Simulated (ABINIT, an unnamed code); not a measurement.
# Phonons of GeBr2 (Fm-3m) against volume, part 6 of 6

Aim: how the phonons of GeBr2 (Fm-3m) shift with volume.

ABINIT 10.8.3; DFT LDA, scalar-relativistic, plane waves, HGH norm-conserving pseudopotentials.

So far, highest frequency (cm⁻¹): step 8 (dispersion) 167; step 13 (cell volume -2.0 %) 172; step 18 (cell volume +2.0 %) 163.

The structure was built from a prototype and need not be the compound's stable phase.

## Step 20: Grüneisen parameters

The slope of each frequency against volume measures the anharmonicity that drives thermal expansion.

Worked out from the results:

* bulk modulus: 45.3 GPa
* mean Grüneisen parameter on the path: 2.62

The phonon branches at the labelled points (cm⁻¹):

```
    point  branch 1  branch 2  branch 3  branch 4  branch 5  branch 6  branch 7  branch 8  branch 9
        Γ       -37       -37         0         0         0       133       133       133       167
  halfway       -66       -66        26        26        89       101       127       127       164
        X       -69       -69       -54       -10       -10       118       118       153       154
  halfway       -68       -60       -50        21        22       118       119       144       152
        U       -62       -42       -19        46        46       115       121       121       147
jump to K       -62       -42       -19        46        46       115       121       121       147
  halfway       -56       -40        34        72        81       107       108       130       145
        Γ       -37       -37         0         0         0       133       133       133       167
  halfway       -48       -48        56        58        58       122       122       123       148
        L       -60       -60        76        81        81       111       111       119       121
  halfway       -62         9        50        62        74        99       103       129       135
        W       -71       -36       -28        73        73       100       100       137       140
  halfway       -70       -47       -40       -16        46       112       125       136       150
        X       -69       -69       -54       -10       -10       118       118       153       154
```

The same for V x 0.98:

```
point  branch 1  branch 2  branch 3  branch 4  branch 5  branch 6  branch 7  branch 8  branch 9
    Γ       -20       -20         0         0         0       137       137       137       172
    X       -64       -64       -52        12        12       122       122       156       159
    U       -56       -39        24        49        50       118       124       125       151
    K       -56       -39        24        49        50       118       124       125       151
    Γ       -20       -20         0         0         0       137       137       137       172
    L       -52       -52        83        83        84       115       115       122       122
    W       -66       -33       -23        80        80       102       102       141       144
    X       -64       -64       -52        12        12       122       122       156       159
```

The same for V x 1.02:

```
point  branch 1  branch 2  branch 3  branch 4  branch 5  branch 6  branch 7  branch 8  branch 9
    Γ       -47       -47         0         0         0       129       129       129       163
    X       -74       -74       -55       -19       -19       115       115       149       150
    U       -68       -44       -36        40        41       112       117       118       143
    K       -68       -44       -36        40        41       112       117       118       143
    Γ       -47       -47         0         0         0       129       129       129       163
    L       -66       -66        68        79        79       107       107       116       119
    W       -76       -38       -33        64        64        99        99       133       137
    X       -74       -74       -55       -19       -19       115       115       149       150
```

The first set of phonon branches as a text plot (rows in cm⁻¹):

```
    166 |*********                  ******
    156 |         ******         ***      **                  ***
    146 |           *  *****    *           **             *****
    135 |****     **    *   **************    *      *******
    125 |  * *******     *******  ***     ***  ********     ***
    115 |   *   *   ********     *           *******          ***
    104 |    ***           **** *                 ************
     94 |      *             ***                      ***
     84 |    **             *** *               ****
     73 |       *           *****             **************
     63 |   *              **    *          **       ***   **
     53 |                  * **   **       **         *      *
     42 |  *     *       ***   *           *
     32 |               *       **  *     *            *    * *
     22 | * ******     *          ** *   *              *      *
     11 | **      **                **  *             **
      1 |*          * *               **                        *
     -9 |            *                                        ***
    -20 |                 *                             *   **
    -30 |         **     *  *                        *   ***
    -40 |**              *** ***************        *     ****
    -51 |  **       *****   ****  ***       ***    *          ***
    -61 |    **        *****    **             *********       *
    -71 |      *********                                *********
         Γ           X  U|K            Γ         L        W     X
```

The mean parameter on the path is 2.6.

## Step 21: Outcome

```json
{
 "space group after relaxation": "Fm-3m",
 "volume per atom": "25.9 Å³",
 "highest optical zone-centre mode (no LO-TO term)": "132.9 cm⁻¹",
 "lowest optical zone-centre mode": "-36.8 cm⁻¹",
 "highest mode moved by the LO-TO term": "167.4 cm⁻¹",
 "mean high-frequency dielectric constant": "8.32",
 "largest Born charge in size (third of the trace)": "4.39 e",
 "q mesh": "2×2×2",
 "lowest mode on the q mesh (acoustic ones at the zone centre apart)": "-69.4 cm⁻¹",
 "bulk modulus": "45.3 GPa",
 "mean Grüneisen parameter on the path": "2.62",
 "imaginary modes on the q mesh": "yes"
}
```

What this shows: The mean mode Grüneisen parameter of GeBr2 (Fm-3m) on the path is 2.6. GeBr2 (Fm-3m) is unstable: a mode solved on the 2×2×2 mesh is imaginary, 69i cm⁻¹; its spectrum reaches 167 cm⁻¹. At the LDA level the optical modes of GeBr2 (Fm-3m) at the zone centre (no LO-TO term) run from 37i to 133 cm⁻¹, so the structure is a saddle point, with 3 modes beyond 10i cm⁻¹ there. The base run prints -2.3 GPa, mostly the error of a finite basis; the relaxation, with a smoothed and higher cutoff, had brought the cell to rest. An error of this size shows a cutoff that is short for these files. The mean Grüneisen parameter on the path is 2.6. Along the directions run, the highest mode that the macroscopic field moves lies at 167 cm⁻¹. The most unstable solved mode lies at q = (0.5, 0.5, 0), on the zone boundary, so the distortion that it points to doubles the cell. These are harmonic frequencies at zero temperature: anharmonic shifts and linewidths and thermal expansion are left out. The HGH files keep few electrons and have no core correction, which is cheap but rough for Ge. The structure is a hypothetical one, built on a prototype.

This study's runs, whether or not they are used above (ABINIT, LDA, GeBr2, 3 atoms, k-mesh 6×6×6), on shared hosts:

| run | cutoff | q-mesh | hardware | runs |
| --- | --- | --- | --- | --- |
| relax cell and atoms | 26 Ha | – | 4 MPI ranks of AMD EPYC 9R45 (Zen 5) | 1 |
| single point | 20 Ha | – | 4 MPI ranks of AMD EPYC 9R45 (Zen 5) | 3 |
| non-self-consistent bands | 20 Ha | – | 4 MPI ranks of AMD EPYC 9R45 (Zen 5) | 1 |
| zone-centre linear response | 20 Ha | – | 4 MPI ranks of AMD EPYC 9R45 (Zen 5) | 3 |
| zone-centre analysis | 20 Ha | – | 1 thread of AMD EPYC 9R45 (Zen 5) | 1 |
| phonons by linear response | 20 Ha | 2×2×2 | 4 MPI ranks of AMD EPYC 9R45 (Zen 5) | 3 |
| phonon dispersion | 20 Ha | 2×2×2 | 1 thread of AMD EPYC 9R45 (Zen 5) | 2 |
| phonon density of states | 20 Ha | 2×2×2 | 1 thread of AMD EPYC 9R45 (Zen 5) | 3 |

Some steps read the files of earlier runs, which need not all be listed here.

[Host names and launcher messages were left out of these logs when they were recorded.]

[Logs are printed without paths, hosts, clocks, repeated set-up lines and the standing remarks that a program may print on its own settings, such as how far it seeks lower states.]

[Hosts, paths, dates, database ids (printed as entryN), source tags and the programs' standing remarks are cut or masked in the printed files.]
